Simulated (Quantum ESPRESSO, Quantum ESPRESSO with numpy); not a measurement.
# Band extrema and thermoelectric coefficients of AlN, part 6 of 6

How do electrons and holes move in AlN? Find the band edges, their curvature and the transport coefficients against doping.

Quantum ESPRESSO 7.5; DFT PBEsol, scalar-relativistic, plane waves, GBRV ultrasoft pseudopotentials.

So far. Step 6 (Bands along a path): On this path the gap is indirect, 4.44 eV, with the valence top at Γ and the conduction bottom at X. The least direct gap is 5.59 eV. Step 7 (Curvature at the band edges): The refined gap is 4.444 eV, within a few meV of the value on the ground-state mesh. The valence top is threefold here, which spin–orbit coupling would split.

The structure was built from a prototype and need not be the compound's stable phase.

**8. Boltzmann transport at constant relaxation time**

Boltzmann transport with one relaxation time: doping only moves the chemical potential, and τ drops out of the Seebeck and Hall coefficients.

This step: DFT PBEsol, scalar-relativistic, plane waves, GBRV ultrasoft pseudopotentials (Quantum ESPRESSO with numpy post-processing).

Numbers from this step:

```
hole density-of-states mass at 300 K     : 3.16 m_e, all valleys
electron density-of-states mass at 300 K : 0.812 m_e, all valleys; rough where light
gap used                                 : 4.444 eV
```

Rigid bands, constant relaxation time; rows that the mesh does not resolve are left out; x, y and z agree. Transport, by row, the first 40 of 48 rows:

```
T (K)  doping (cm^-3, + holes)  mu - E_VBM (eV)  S x (uV/K)  sigma/tau x (1/(Ω m s))  kappa_e/tau x (W/(m K s))  S² sigma/tau x (W/(m K² s))  R_H, B along z (cm³/C)  Lorenz number (1e-8 V²/K²)  conductivity mass (m_e)  minority/majority carriers  mean S with tau ~ 1/DOS (uV/K)
  300                 -1.00e21            4.815       -30.3                  5.67e19                    4.11e14                      5.21e10                 -0.0054                        2.42                    0.497                    1.80e-82                           -15.3
  300                 -3.00e20            4.621         -62                  1.83e19                    1.27e14                      7.05e10                 -0.0196                        2.31                    0.461                    1.10e-78                             -37
  300                 -1.00e20            4.529      -109.9                  6.48e18                    4.21e13                      7.84e10                 -0.0598                        2.16                    0.435                    1.20e-76                           -71.5
  300                 -3.00e19             4.47      -187.2                  2.05e18                    1.23e13                      7.19e10                    -0.2                        1.99                    0.412                    3.70e-75                          -132.5
  300                 -1.00e19            4.433      -272.5                  6.98e17                    4.02e12                      5.19e10                  -0.601                        1.92                    0.403                    4.70e-74                          -211.4
  300                 -3.00e18            4.399      -372.6                  2.11e17                    1.20e12                      2.93e10                      -2                        1.89                      0.4                    5.90e-73                          -309.3
  300                 -1.00e18             4.37      -466.2                  7.06e16                    3.98e11                      1.53e10                   -6.01                        1.88                    0.399                    5.50e-72                          -402.2
  300                 -1.00e17             4.31      -664.1                  7.07e15                    3.98e10                       3.12e9                   -60.1                        1.88                    0.399                    5.60e-70                          -599.9
  300                  1.00e17           0.1874       866.8                  2.93e15                    1.54e10                       2.20e9                    60.9                        1.75                    0.963                    5.60e-70                           810.1
  300                  1.00e18           0.1278       668.4                  2.93e16                    1.54e11                      1.31e10                    6.09                        1.75                    0.963                    5.60e-72                           611.8
  300                  3.00e18           0.0993       573.8                  8.78e16                    4.62e11                      2.89e10                    2.03                        1.75                    0.962                    6.20e-73                           517.5
  300                  1.00e19           0.0678       470.3                  2.93e17                    1.54e12                      6.49e10                   0.607                        1.75                    0.961                    5.50e-74                           414.9
  300                  3.00e19           0.0384       376.3                  8.83e17                    4.63e12                      1.25e11                   0.201                        1.75                    0.958                    5.90e-75                           323.5
  300                  1.00e20           0.0037       274.6                  2.97e18                    1.55e13                      2.24e11                  0.0593                        1.74                    0.948                    4.60e-76                           229.8
  300                  3.00e20          -0.0342         184                  9.06e18                    4.81e13                      3.07e11                  0.0191                        1.77                    0.934                    3.60e-77                           154.3
  300                  1.00e21          -0.0986        93.4                  3.00e19                    1.84e14                      2.62e11                 0.00541                        2.04                    0.939                    8.90e-79                            73.8
  600                 -1.00e21            4.808       -60.8                  5.63e19                    7.89e14                      2.08e11                -0.00534                        2.33                      0.5                    1.80e-41                           -31.8
  600                 -3.00e20            4.608      -114.8                  1.81e19                    2.33e14                      2.39e11                 -0.0193                        2.15                    0.467                    2.90e-39                           -74.1
  600                 -1.00e20            4.502      -185.3                  6.28e18                    7.63e13                      2.16e11                 -0.0591                        2.03                    0.449                    6.80e-38                          -134.6
  600                 -3.00e19             4.42      -277.8                  1.93e18                    2.26e13                      1.49e11                  -0.198                        1.95                    0.438                    1.10e-36                          -219.9
  600                 -1.00e19            4.358      -368.9                  6.49e17                    7.50e12                      8.83e10                  -0.596                        1.93                    0.434                    1.10e-35                          -308.3
  600                 -3.00e18            4.293      -471.3                  1.95e17                    2.25e12                      4.34e10                   -1.99                        1.92                    0.433                    1.30e-34                          -409.8
  600                 -1.00e18            4.236      -565.6                  6.52e16                    7.48e11                      2.08e10                   -5.97                        1.91                    0.432                    1.20e-33                          -503.8
  600                 -1.00e17            4.117      -763.9                  6.52e15                    7.48e10                       3.80e9                   -59.7                        1.91                    0.432                    1.20e-31                          -701.9
  600                  1.00e17           0.4341       942.6                  2.95e15                    3.00e10                       2.62e9                    55.4                         1.7                    0.956                    1.20e-31                           904.4
  600                  1.00e18            0.315       744.2                  2.95e16                    3.00e11                      1.63e10                    5.54                         1.7                    0.956                    1.20e-33                             706
  600                  3.00e18           0.2581       649.6                  8.84e16                    9.00e11                      3.73e10                    1.85                         1.7                    0.956                    1.30e-34                           611.4
  600                  1.00e19           0.1956       545.9                  2.95e17                    3.00e12                      8.78e10                   0.554                         1.7                    0.956                    1.20e-35                           507.8
  600                  3.00e19           0.1381       451.4                  8.84e17                    9.04e12                      1.80e11                   0.184                         1.7                    0.956                    1.30e-36                           413.7
  600                  1.00e20           0.0733       348.2                  2.95e18                    3.04e13                      3.57e11                  0.0551                        1.72                    0.956                    1.10e-37                           311.8
  600                  3.00e20           0.0091       255.2                  8.84e18                    9.35e13                      5.76e11                  0.0181                        1.76                    0.957                    1.10e-38                           221.3
  600                  1.00e21          -0.0791       158.8                  2.91e19                    3.35e14                      7.33e11                 0.00529                        1.92                    0.969                    5.70e-40                           127.9
  900                 -1.00e21            4.795       -90.1                  5.58e19                    1.15e15                      4.53e11                -0.00528                        2.29                    0.505                    1.20e-27                           -49.5
  900                 -3.00e20            4.583      -157.4                  1.78e19                    3.33e14                      4.40e11                 -0.0189                        2.08                    0.476                    6.00e-26                          -107.5
  900                 -1.00e20            4.458      -237.2                  6.09e18                    1.09e14                      3.43e11                  -0.058                        1.99                    0.463                    9.00e-25                          -180.8
  900                 -3.00e19             4.35      -334.7                  1.85e18                    3.25e13                      2.08e11                  -0.195                        1.95                    0.456                    1.20e-23                          -274.7
  900                 -1.00e19             4.26      -427.5                  6.20e17                    1.08e13                      1.13e11                  -0.585                        1.94                    0.454                    1.20e-22                          -366.1
  900                 -3.00e18            4.165      -530.5                  1.86e17                    3.24e12                      5.25e10                   -1.95                        1.93                    0.453                    1.30e-21                          -468.7
  900                 -1.00e18             4.08        -625                  6.22e16                    1.08e12                      2.43e10                   -5.86                        1.93                    0.453                    1.20e-20                          -563.1
  900                 -1.00e17            3.901      -823.3                  6.22e15                    1.08e11                       4.22e9                   -58.6                        1.93                    0.453                    1.20e-18                          -761.3
```

Mean of the diagonal. The Seebeck coefficient by p-type doping:

```
p-type doping (cm^-3)  300 K (μV/K)  600 K (μV/K)  900 K (μV/K)
               1.0e17           867           943           991
               1.0e18           668           744           792
               3.0e18           574           650           698
               1.0e19           470           546           594
               3.0e19           376           451           499
               1.0e20           275           348           396
               3.0e20           184           255           303
               1.0e21          93.4           159           204
```

The density of states by energy, zero at the valence-band maximum; read off at these points:

```
energy (eV)  density of states (states/eV/cell)
     -1.500                                1.21
     -1.250                                1.20
     -1.060                                1.26
     -1.000                                1.05
     -0.750                               0.706
     -0.500                               0.543
     -0.250                               0.372
      0.000                              0.0355
      0.250                                   0
      0.500                                   0
      0.750                                   0
      1.000                                   0
      1.250                                   0
      1.500                                   0
      1.750                                   0
      2.000                                   0
      2.250                                   0
      2.500                                   0
      2.750                                   0
      3.000                                   0
      3.250                                   0
      3.500                                   0
      3.750                                   0
      4.000                                   0
      4.250                                   0
      4.500                               0.021
      4.750                              0.0672
      5.000                               0.111
      5.250                               0.180
      5.500                                0.23
      5.750                               0.284
```

Settings: bands on 18×18×18 points, 1247 star functions (5 a point), sums on 108×108×108; no shift of the gap.

The thermal density-of-states mass of electrons, 0.81 mₑ, agrees with 0.84 mₑ from the curvature and the valley count.

**9. What came out**

| Property | Result |
| --- | --- |
| gap | 4.444 eV, indirect |
| valence-band maximum | Γ |
| conduction-band minimum | X |
| electron masses (mₑ) | 0.334, 0.334, 0.587 |
| electron valleys | 3 |
| hole masses along [100], from the top branch down (mₑ) | 0.913, 0.913, 0.333 |
| hole masses along [111], from the top branch down (mₑ) | 2.19, 2.19, 0.234 |
| Seebeck coefficient at 300 K, n-type 1e19 cm⁻³ (x, y, z) | -272, -272, -272 µV/K |
| Seebeck coefficient at 300 K, p-type 1e19 cm⁻³ (x, y, z) | 470, 470, 470 µV/K |

**Reading.** AlN has an indirect gap of 4.44 eV at this level, from Γ to X, with conductivity masses of 0.39 mₑ (from the curvature) for electrons and 0.96 mₑ (thermal average) for holes. The conduction valley is anisotropic: its heaviest mass is 1.8 times its lightest. The valence top is 3-fold degenerate, so holes have several branches whose masses depend on direction. At 1e20 cm⁻³ and 300 K the power factor over τ is larger for holes, by a factor of 2.9; equal relaxation times are assumed, which favours heavy bands. Between 1e17 and 1e18 cm⁻³ the Seebeck coefficient of holes falls by 198 µV/K, the (k/e) ln 10 = 198 µV/K a decade of a non-degenerate gas. Semilocal functionals usually give gaps that are too small, and light masses that are too light along with them. Without spin–orbit coupling the valence top is threefold; the coupling would split off one band and change the heavy-hole masses.

Wall times in the study that this comes from, which may hold more runs than are used here (Quantum ESPRESSO's pw.x, PBEsol, AlN, 2 atoms, cutoff 45 Ry), all on 8 MPI ranks of Arm Neoverse V1, shared host:

| run | k-mesh | dense mesh | runs | wall time |
| --- | --- | --- | --- | --- |
| SCF | 8×8×8 | – | 2 | 1.4 to 1.5 s each |
| cell relaxation | 8×8×8 | – | 1 | 3.2 s |
| states at fixed density | 18×18×18 | 18×18×18 | 1 | 2.6 s |
| bands at fixed density | – | – | 2 | 1.4 to 2.1 s each |

Each time is that of one step. Some steps read the files of earlier runs, which need not all be listed here.

[Launcher and loader lines and one remark on files are left out of these logs.]

[Logs are printed without paths, hosts, clocks, repeated set-up lines and the standing remarks that a program may print on its own settings, such as how far it seeks lower states.]

[Hosts, paths, dates, database ids (printed as entryN), source tags and the programs' standing remarks are cut or masked in the printed files.]
